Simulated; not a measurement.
# Cl on Ti(0001): change of the work function, part 2 of 5

How does Cl on the hcp site change the work function of Ti(0001) as the layer fills?

Plane-wave DFT, PBE-D3(BJ), built-in PAW (the session's first sound run).

So far, work function, upper face (eV): step 2 (the clean slab) 4.37.

### Step 3. The covered slab, k-mesh 4×4×1, coverage 0.111 ML

System of this step: Cl/Ti(0001). The cell holds 37 atoms: 36 Ti and 1 Cl. Cell: a = 8.850 Å, b = 8.850 Å, c = 26.975 Å, α = 90.0°, β = 90.0°, γ = 60.0°. Vacuum lies along c.

The clean slab as it ended is repeated in the plane and the adsorbate is set on one face; the cell's size fixes the coverage, and the k-mesh shrinks with it to keep the sampling density about even. Adsorbate and upper layers relax, since the dipole depends on the height.

Input file input.yaml:

```yaml
crystal:
  lattice:
    - [8.8500000001, 0.0, 0.0]
    - [4.425, 7.6643248235, 0.0]
    - [0.0, 0.0, 26.9745333409]
  atoms:
    - { symbol: Ti, position: [0.2222222222, 0.2222222222, 0.3336480334] }
    - { symbol: Ti, position: [0.0, 0.0, 0.4204817876] }
    - { symbol: Ti, position: [0.2222222222, 0.2222222222, 0.506814835] }
    - { symbol: Ti, position: [0.0, 0.0, 0.5862629869] }
    - { symbol: Ti, position: [0.2222222222, 0.5555555556, 0.3336480334] }
    - { symbol: Ti, position: [0.0, 0.3333333333, 0.4204817876] }
    - { symbol: Ti, position: [0.2222222222, 0.5555555556, 0.506814835] }
    - { symbol: Ti, position: [0.0, 0.3333333333, 0.5862629869] }
    - { symbol: Ti, position: [0.2222222222, 0.8888888889, 0.3336480334] }
    - { symbol: Ti, position: [0.0, 0.6666666667, 0.4204817876] }
    - { symbol: Ti, position: [0.2222222222, 0.8888888889, 0.506814835] }
    - { symbol: Ti, position: [0.0, 0.6666666667, 0.5862629869] }
    - { symbol: Ti, position: [0.5555555556, 0.2222222222, 0.3336480334] }
    - { symbol: Ti, position: [0.3333333333, 0.0, 0.4204817876] }
    - { symbol: Ti, position: [0.5555555556, 0.2222222222, 0.506814835] }
    - { symbol: Ti, position: [0.3333333333, 0.0, 0.5862629869] }
    - { symbol: Ti, position: [0.5555555556, 0.5555555556, 0.3336480334] }
    - { symbol: Ti, position: [0.3333333333, 0.3333333333, 0.4204817876] }
    - { symbol: Ti, position: [0.5555555556, 0.5555555556, 0.506814835] }
    - { symbol: Ti, position: [0.3333333333, 0.3333333333, 0.5862629869] }
    - { symbol: Ti, position: [0.5555555556, 0.8888888889, 0.3336480334] }
    - { symbol: Ti, position: [0.3333333333, 0.6666666667, 0.4204817876] }
    - { symbol: Ti, position: [0.5555555556, 0.8888888889, 0.506814835] }
    - { symbol: Ti, position: [0.3333333333, 0.6666666667, 0.5862629869] }
    - { symbol: Ti, position: [0.8888888889, 0.2222222222, 0.3336480334] }
    - { symbol: Ti, position: [0.6666666667, 0.0, 0.4204817876] }
    - { symbol: Ti, position: [0.8888888889, 0.2222222222, 0.506814835] }
    - { symbol: Ti, position: [0.6666666667, 0.0, 0.5862629869] }
    - { symbol: Ti, position: [0.8888888889, 0.5555555556, 0.3336480334] }
    - { symbol: Ti, position: [0.6666666667, 0.3333333333, 0.4204817876] }
    - { symbol: Ti, position: [0.8888888889, 0.5555555556, 0.506814835] }
    - { symbol: Ti, position: [0.6666666667, 0.3333333333, 0.5862629869] }
    - { symbol: Ti, position: [0.8888888889, 0.8888888889, 0.3336480334] }
    - { symbol: Ti, position: [0.6666666667, 0.6666666667, 0.4204817876] }
    - { symbol: Ti, position: [0.8888888889, 0.8888888889, 0.506814835] }
    - { symbol: Ti, position: [0.6666666667, 0.6666666667, 0.5862629869] }
    - { symbol: Cl, position: [0.2222222222, 0.2222222222, 0.6663519666] }
kpoints:
  mp_grid: { grid: [4, 4, 1] }
hamiltonian:
  xc: pbe
  dispersion: d3bj
scf:
  occupations: { method: fermi_dirac, width: 0.1 }
  convergence: { dr2_threshold: 1.0e-08 }
efield:
  axis: 3
  dipole_correction: true
  ramp_position: 0.97
  ramp_width: 0.06
relax:
  f_tol: 0.02
  max_steps: 60
  constraints:
    - { sites: [0, 1, 4, 5, 8, 9, 12, 13, 16, 17, 20, 21, 24, 25, 28, 29, 32, 33] }
output:
  bader: true
  write_potential: true
  write_density: true
  volumetric_format: npy
```

Launch:

```bash
dft run input.yaml --threads 4 --pin off --max-ram 12288MiB --backend cpu --events-out ev --progress --plain --runs-dir out
```

Numbers of over 12 decimals in the logs are rounded to 6 here.

Log:

```text
[...]
Crystal: 37 atoms, lattice volume = 1829.663 Å³
Basis set: ecut = 420 eV, 35833 PW (Γ), exchange–correlation on 120×120×384 points (8 copies of the dense FFT grid, shifted against one another)
Bands: 264, of which v1, the nominal top of the filled ones, is band 220 counted from 1 (219 counted from 0)
Symmetry: 6 space group operations
[...]
k-points: 4 of 16 (time reversal used)
[...]
SCF iter   1: F=—  HF=-91070.791484 eV  |F-HF|=—  |Δ(HF+E_count)|=         —  Δρ=5.41e-3  dr2=2.34e0  ethr=1.77e-3  p=-0.009 e·Å  D=-8.78e-4 V/Å  ΔV_dip=0.02 eV  dr2_dipole=1.21e-1  V_vac-E_F(+/−)=4.11/4.08 eV  ⟨swp⟩=9.8  Hψ=5274  notcnv=0
[...]
SCF iter  10: F=-91070.736282 eV  HF=-91070.736282 eV  |F-HF|=2.27e-8  |Δ(HF+E_count)|=   2.18e-7  Δρ=5.10e-7  dr2=6.95e-9  ethr=2.28e-12  p=-0.021 e·Å  D=-2.06e-3 V/Å  ΔV_dip=0.06 eV  dr2_dipole=2.33e-11  V_vac-E_F(+/−)=4.48/4.42 eV  ⟨swp⟩=19.2  Hψ=11388  notcnv=0
SCF 1 converged in 10 iterations: F = -91070.736282 eV  dr2 = 6.95e-9
  Residual-converged pass: ⟨swp⟩=1.2  Hψ=1073  notcnv=0  max |occ|·‖R‖ = 7.0e-9 eV (tolerance 1.0e-8 eV)  dr2=6.95e-9  dr2_onsite=2.49e-10  max |Δocc| = 4.1e-12
[...]
relax step   1: F+E_penalty+E_count = -91070.73628236 eV  Δ(F+E_penalty+E_count) = +0.000e0 eV  max|allowed force component| = 1.537e0 eV/Å  Δτ_max = 0.0000 Å  (10 SCF iters, accepted)
[...]
SCF iter  10: F=-91071.065233 eV  HF=-91071.065233 eV  |F-HF|=9.75e-10  |Δ(HF+E_count)|=   7.08e-8  Δρ=4.44e-7  dr2=9.73e-9  ethr=2.28e-12  p=0.045 e·Å  D=4.47e-3 V/Å  ΔV_dip=-0.12 eV  dr2_dipole=1.79e-9  V_vac-E_F(+/−)=4.30/4.42 eV  ⟨swp⟩=13.2  Hψ=8250  notcnv=0
SCF 2 converged in 10 iterations: F = -91071.065233 eV  dr2 = 9.73e-9
relax step   2: F+E_penalty+E_count = -91071.06523312 eV  Δ(F+E_penalty+E_count) = -3.290e-1 eV  max|allowed force component| = 5.039e-1 eV/Å  Δτ_max = 0.1949 Å  (10 SCF iters, accepted)
SCF iter   1: F=—  HF=-91071.113028 eV  |F-HF|=—  |Δ(HF+E_count)|=         —  Δρ=2.14e-3  dr2=3.68e-1  ethr=1.17e-3  p=0.045 e·Å  D=4.47e-3 V/Å  ΔV_dip=-0.12 eV  dr2_dipole=2.06e-2  V_vac-E_F(+/−)=4.31/4.43 eV  ⟨swp⟩=2.5  Hψ=1760  notcnv=0
[...]
SCF iter  10: F=-91071.093026 eV  HF=-91071.093026 eV  |F-HF|=6.23e-9  |Δ(HF+E_count)|=   1.23e-8  Δρ=3.35e-7  dr2=4.57e-9  ethr=2.28e-12  p=0.067 e·Å  D=6.58e-3 V/Å  ΔV_dip=-0.18 eV  dr2_dipole=1.16e-10  V_vac-E_F(+/−)=4.25/4.42 eV  ⟨swp⟩=14.0  Hψ=9085  notcnv=0
SCF 3 converged in 10 iterations: F = -91071.093026 eV  dr2 = 4.57e-9
relax step   3: F+E_penalty+E_count = -91071.09302603 eV  Δ(F+E_penalty+E_count) = -2.779e-2 eV  max|allowed force component| = 2.036e-1 eV/Å  Δτ_max = 0.1120 Å  (10 SCF iters, accepted)
[...]
relax step   4: F+E_penalty+E_count = -91071.09678792 eV  Δ(F+E_penalty+E_count) = -3.762e-3 eV  max|allowed force component| = 2.196e-2 eV/Å  Δτ_max = 0.0277 Å  (9 SCF iters, accepted)
SCF iter   1: F=—  HF=-91071.096346 eV  |F-HF|=—  |Δ(HF+E_count)|=         —  Δρ=2.56e-4  dr2=5.31e-3  ethr=1.14e-5  p=0.062 e·Å  D=6.15e-3 V/Å  ΔV_dip=-0.17 eV  dr2_dipole=3.66e-5  V_vac-E_F(+/−)=4.26/4.42 eV  ⟨swp⟩=2.2  Hψ=1490  notcnv=0
[...]
SCF iter   7: F=-91071.096967 eV  HF=-91071.096967 eV  |F-HF|=1.19e-8  |Δ(HF+E_count)|=   6.37e-8  Δρ=3.61e-7  dr2=4.39e-9  ethr=2.28e-12  p=0.062 e·Å  D=6.12e-3 V/Å  ΔV_dip=-0.17 eV  dr2_dipole=2.47e-10  V_vac-E_F(+/−)=4.26/4.42 eV  ⟨swp⟩=10.5  Hψ=8010  notcnv=0
SCF 5 converged in 7 iterations: F = -91071.096967 eV  dr2 = 4.39e-9
relax step   5: F+E_penalty+E_count = -91071.09696716 eV  Δ(F+E_penalty+E_count) = -1.792e-4 eV  max|allowed force component| = 7.152e-3 eV/Å  Δτ_max = 0.0040 Å  (7 SCF iters, accepted)
NSCF: frozen V_eff on 4 k-points
[...]
SCF converged after 7 iterations
Free energy (F): -91071.096967 eV
[...]
Internal energy: -91068.846855 eV  (E = F + TS)
E sigma→0 (E₀):  -91069.971911 eV
Entropy (-TS):   -2.250112 eV (-60.814 meV/atom)
Fermi energy:    1.955397 eV
Dipole field:    D = 0.006132 V/Å  (p = 0.061999 e·Å, saw-weighted, corrected)
Work function:   Φ+ = 4.2594 eV   Φ− = 4.4248 eV
[...]
--- Forces (eV/Å), atoms counted from 1 ---
  atom   1  Ti     0.00000000     0.00000000     0.73333807
  atom   2  Ti     0.06588240     0.03803722    -0.81201537
  atom   3  Ti     0.00000000     0.00000000     0.00018410
  atom   4  Ti    -0.00081491    -0.00047049    -0.00072069
  atom   5  Ti    -0.00278299     0.00707569     0.71211954
  atom   6  Ti     0.03575296    -0.02064198    -0.61908312
  atom   7  Ti    -0.00087859     0.00078712    -0.00020611
  atom   8  Ti     0.00076464    -0.00044147     0.00015237
  atom   9  Ti    -0.00751922    -0.00112770     0.71211954
  atom  10  Ti     0.00000000    -0.07607444    -0.81201537
  atom  11  Ti    -0.00112096     0.00036732    -0.00020611
  atom  12  Ti    -0.00000000     0.00094097    -0.00072069
  atom  13  Ti     0.00473623    -0.00594798     0.71211954
  atom  14  Ti    -0.00000000     0.04128396    -0.61908312
  atom  15  Ti     0.00024238    -0.00115444    -0.00020611
  atom  16  Ti    -0.00000000     0.00088293     0.00015237
  atom  17  Ti     0.00000000     0.00000000     0.73094653
  atom  18  Ti    -0.03575296    -0.02064198    -0.61908312
  atom  19  Ti     0.00000000     0.00000000    -0.00715234
  atom  20  Ti    -0.00076464    -0.00044147     0.00015237
  atom  21  Ti     0.00751922    -0.00112770     0.71211954
  atom  22  Ti    -0.01460951     0.00843480    -0.70860717
  atom  23  Ti     0.00112096     0.00036732    -0.00020611
  atom  24  Ti    -0.00189591     0.00109460     0.00091682
  atom  25  Ti    -0.00473623    -0.00594798     0.71211954
  atom  26  Ti    -0.06588240     0.03803722    -0.81201537
  atom  27  Ti    -0.00024238    -0.00115444    -0.00020611
  atom  28  Ti     0.00081491    -0.00047049    -0.00072069
  atom  29  Ti     0.00278299     0.00707569     0.71211954
  atom  30  Ti     0.00000000    -0.01686960    -0.70860717
  atom  31  Ti     0.00087859     0.00078712    -0.00020611
  atom  32  Ti     0.00000000    -0.00218921     0.00091682
  atom  33  Ti     0.00000000     0.00000000     0.68430820
  atom  34  Ti     0.01460951     0.00843480    -0.70860717
  atom  35  Ti    -0.00000000     0.00000000     0.00472466
  atom  36  Ti     0.00189591     0.00109460     0.00091682
  atom  37  Cl    -0.00000000     0.00000000     0.00023422
  max |Σ_I F_I| component: 7.51e-6 eV/Å
--- Band table (eV) ---
  k-point 0: bands = [... 216 lower, 1.9470, 1.9495, 1.9495, 1.9995, 2.0256, 2.0256, 2.0473, 2.0480, ... 40 higher]
  k-point 1: bands = [... 216 lower, 1.8914, 1.8932, 1.9249, 1.9721, 1.9750, 1.9924, 2.0582, 2.0594, ... 40 higher]
  k-point 2: bands = [... 216 lower, 1.8771, 1.9120, 1.9265, 1.9659, 1.9714, 2.0116, 2.0382, 2.1011, ... 40 higher]
  k-point 3: bands = [... 216 lower, 1.8619, 1.8949, 1.9492, 1.9680, 1.9929, 2.0134, 2.0236, 2.0663, ... 40 higher]
--- Relaxed structure (5 steps of the walk, 5 accepted, 0 SCFs on fresh bases) ---
  F+E_penalty+E_count = -91071.09696716 eV   max|allowed force component| = 7.152e-3 eV/Å
  atoms:
    - { symbol: Ti, position: [0.222222, 0.222222, 0.333648] }
    - { symbol: Ti, position: [-1.111112578321126e-11, -1.1111125783211261e-11, 0.420482] }
    - { symbol: Ti, position: [0.222222, 0.222222, 0.509358] }
    - { symbol: Ti, position: [-0.00227287, -0.00227287, 0.583945] }
    - { symbol: Ti, position: [0.222222, 0.555556, 0.333648] }
    - { symbol: Ti, position: [2.2222196305321518e-11, 0.333333, 0.420482] }
    - { symbol: Ti, position: [0.223912, 0.554865, 0.506767] }
    - { symbol: Ti, position: [-0.00446699, 0.335567, 0.589118] }
    - { symbol: Ti, position: [0.222222, 0.888889, 0.333648] }
    - { symbol: Ti, position: [-1.1111112030448567e-11, 0.666667, 0.420482] }
    - { symbol: Ti, position: [0.223912, 0.887890, 0.506767] }
    - { symbol: Ti, position: [-0.00227287, 0.671212, 0.583945] }
    - { symbol: Ti, position: [0.555556, 0.222222, 0.333648] }
    - { symbol: Ti, position: [0.333333, 2.2222210308134437e-11, 0.420482] }
    - { symbol: Ti, position: [0.554865, 0.223912, 0.506767] }
    - { symbol: Ti, position: [0.335567, -0.00446699, 0.589118] }
    - { symbol: Ti, position: [0.555556, 0.555556, 0.333648] }
    - { symbol: Ti, position: [0.333333, 0.333333, 0.420482] }
    - { symbol: Ti, position: [0.555556, 0.555556, 0.506650] }
    - { symbol: Ti, position: [0.335567, 0.335567, 0.589118] }
    - { symbol: Ti, position: [0.555556, 0.888889, 0.333648] }
    - { symbol: Ti, position: [0.333333, 0.666667, 0.420482] }
    - { symbol: Ti, position: [0.554865, 0.887890, 0.506767] }
    - { symbol: Ti, position: [0.336658, 0.665004, 0.586864] }
    - { symbol: Ti, position: [0.888889, 0.222222, 0.333648] }
    - { symbol: Ti, position: [0.666667, -1.111112578321126e-11, 0.420482] }
    - { symbol: Ti, position: [0.887890, 0.223912, 0.506767] }
    - { symbol: Ti, position: [0.671212, -0.00227287, 0.583945] }
    - { symbol: Ti, position: [0.888889, 0.555556, 0.333648] }
    - { symbol: Ti, position: [0.666667, 0.333333, 0.420482] }
    - { symbol: Ti, position: [0.887890, 0.554865, 0.506767] }
    - { symbol: Ti, position: [0.665004, 0.336658, 0.586864] }
    - { symbol: Ti, position: [0.888889, 0.888889, 0.333648] }
    - { symbol: Ti, position: [0.666667, 0.666667, 0.420482] }
    - { symbol: Ti, position: [0.888889, 0.888889, 0.504117] }
    - { symbol: Ti, position: [0.665004, 0.665004, 0.586864] }
    - { symbol: Cl, position: [0.222222, 0.222222, 0.656144] }
--- Bader charges: 37 sites ---
  site symbol  charge [e]  shift [e]
     0     Ti     -0.0589     0.0000
     1     Ti      0.0676     0.0000
     2     Ti      0.1970     0.0000
     3     Ti     -0.1360     0.0000
     4     Ti     -0.0572     0.0000
     5     Ti      0.0251     0.0000
     6     Ti      0.1461     0.0000
     7     Ti      0.0938     0.0001
     8     Ti     -0.0573     0.0000
     9     Ti      0.0678     0.0000
    10     Ti      0.1460     0.0000
    11     Ti     -0.1361     0.0000
    12     Ti     -0.0572     0.0000
    13     Ti      0.0251     0.0000
    14     Ti      0.1460     0.0000
    15     Ti      0.0939     0.0001
    16     Ti     -0.0563     0.0000
    17     Ti      0.0240     0.0000
    18     Ti      0.1318     0.0000
    19     Ti      0.0939     0.0001
    20     Ti     -0.0572     0.0000
    21     Ti      0.0632     0.0000
    22     Ti      0.1460     0.0000
    23     Ti     -0.1216     0.0000
    24     Ti     -0.0572     0.0000
    25     Ti      0.0678     0.0000
    26     Ti      0.1461     0.0000
    27     Ti     -0.1360     0.0000
    28     Ti     -0.0572     0.0000
    29     Ti      0.0632     0.0000
    30     Ti      0.1460     0.0000
    31     Ti     -0.1216     0.0000
    32     Ti     -0.0586     0.0000
    33     Ti      0.0629     0.0000
    34     Ti      0.1178     0.0000
    35     Ti     -0.1216     0.0000
    36     Cl     -0.7810     0.0002
  estimated error of the sums over rays = 6.8e-4 e
```

Elapsed: 12 min, on 4 threads of Arm Neoverse V1, shared host; peak memory 7.9 GiB.

This run has no spin polarisation although its electron count is odd.

Step by step:

| step | energy less that of the first step (eV) | largest force component (eV/Å) |
| --- | --- | --- |
| 1 | 0.0000 | 1.5372 |
| 2 | -0.3290 | 0.5039 |
| 3 | -0.3567 | 0.2036 |
| 4 | -0.3605 | 0.0220 |
| 5 | -0.3607 | 0.0072 |

Forces are held to the 6 operations that the run works with; a distortion that breaks them can't arise in this run.

The atoms that moved most (Å):

| atom | dx | dy | dz | length |
| --- | --- | --- | --- | --- |
| Cl37 | 0.000 | 0.000 | -0.275 | 0.275 |
| Ti16 | 0.000 | -0.034 | 0.077 | 0.084 |
| Ti8 | -0.030 | 0.017 | 0.077 | 0.084 |
| Ti20 | 0.030 | 0.017 | 0.077 | 0.084 |
| Ti35 | 0.000 | 0.000 | -0.073 | 0.073 |
| Ti28 | 0.030 | -0.017 | -0.063 | 0.072 |
| Ti4 | -0.030 | -0.017 | -0.063 | 0.072 |
| Ti12 | 0.000 | 0.035 | -0.063 | 0.072 |

The relaxed structure:

```xyz
37
Lattice="8.8500 0.0000 0.0000 4.4250 7.6643 0.0000 0.0000 0.0000 26.9745" Properties=species:S:1:pos:R:3
Ti    2.9500    1.7032    9.0000
Ti    0.0000    0.0000   11.3423
Ti    2.9500    1.7032   13.7397
Ti   -0.0302   -0.0174   15.7516
Ti    4.4250    4.2580    9.0000
Ti    1.4750    2.5548   11.3423
Ti    4.4369    4.2527   13.6698
Ti    1.4454    2.5719   15.8912
Ti    5.9000    6.8127    9.0000
Ti    2.9500    5.1095   11.3423
Ti    5.9105    6.8051   13.6698
Ti    2.9500    5.1444   15.7516
Ti    5.9000    1.7032    9.0000
Ti    2.9500    0.0000   11.3423
Ti    5.9014    1.7161   13.6698
Ti    2.9500   -0.0342   15.8912
Ti    7.3750    4.2580    9.0000
Ti    4.4250    2.5548   11.3423
Ti    7.3750    4.2580   13.6667
Ti    4.4546    2.5719   15.8912
Ti    8.8500    6.8127    9.0000
Ti    5.9000    5.1095   11.3423
Ti    8.8395    6.8051   13.6698
Ti    5.9221    5.0968   15.8304
Ti    8.8500    1.7032    9.0000
Ti    5.9000    0.0000   11.3423
Ti    8.8486    1.7161   13.6698
Ti    5.9302   -0.0174   15.7516
Ti   10.3250    4.2580    9.0000
Ti    7.3750    2.5548   11.3423
Ti   10.3131    4.2527   13.6698
Ti    7.3750    2.5803   15.8304
Ti   11.8000    6.8127    9.0000
Ti    8.8500    5.1095   11.3423
Ti   11.8000    6.8127   13.5983
Ti    8.8279    5.0968   15.8304
Cl    2.9500    1.7032   17.6992
```

Numbers from this step:

| Item | Value |
| --- | --- |
| energy at zero smearing | -91069.9719 eV |
| work function, upper face | 4.259 eV |
| work function, lower face | 4.425 eV |
| dipole along the normal | 0.06200 e·Å |
| step between the vacuum levels | -0.1654 eV |

Running mean over 2.342 Å of the planar mean; the ramp of the sawtooth is left out. Table of electron's electrostatic potential energy less the Fermi level by z:

| z (Å) | electron's electrostatic potential energy less the Fermi level (eV) |
| --- | --- |
| 3.5 | 4.42 |
| 4.0 | 4.42 |
| 4.5 | 4.42 |
| 5.0 | 4.41 |
| 5.5 | 4.36 |
| 6.0 | 4.24 |
| 6.5 | 3.89 |
| 7.0 | 2.90 |
| 7.5 | 0.386 |
| 8.0 | -3.13 |
| 8.5 | -5.86 |
| 9.0 | -6.74 |
| 9.5 | -6.71 |
| 10.0 | -6.60 |
| 10.5 | -6.56 |
| 11.0 | -6.58 |
| 11.5 | -6.65 |
| 12.0 | -6.74 |
| 12.5 | -6.77 |
| 13.0 | -6.72 |
| 13.5 | -6.71 |
| 14.0 | -7.09 |
| 14.5 | -7.67 |
| 15.0 | -7.72 |
| 15.5 | -7.27 |
| 16.0 | -6.81 |
| 16.5 | -5.55 |
| 17.0 | -2.71 |
| 17.5 | 0.456 |
| 18.0 | 2.35 |
| 18.5 | 3.19 |
| 19.0 | 3.77 |
| 19.5 | 4.13 |
| 20.0 | 4.23 |
| 20.5 | 4.25 |
| 21.0 | 4.26 |
| 21.5 | 4.26 |
| 22.0 | 4.26 |
| 22.5 | 4.26 |
| 23.0 | 4.26 |
| 23.5 | 4.26 |

The relaxation took 5 steps and lowered the energy by 0.36 eV; the largest force on the free atoms ends at 0.0072 eV/Å.

The covered face has 4.26 eV, -0.11 eV against the clean one; the bare back face has moved by -0.00 eV, a measure of how thin the slab is.

(Continued in part 3 of 5.)

[Logs are printed without paths, hosts, clocks, repeated set-up lines and the standing remarks that a program may print on its own settings, such as how far it seeks lower states.]

[Hosts, paths, dates, database ids (printed as entryN), source tags and the programs' standing remarks are cut or masked in the printed files.]

[Maps of the electrostatic potential energy from the program leave out the sawtooth potential of an applied field or a dipole correction, so their vacuum need not be flat; planar profiles and work functions include it.]
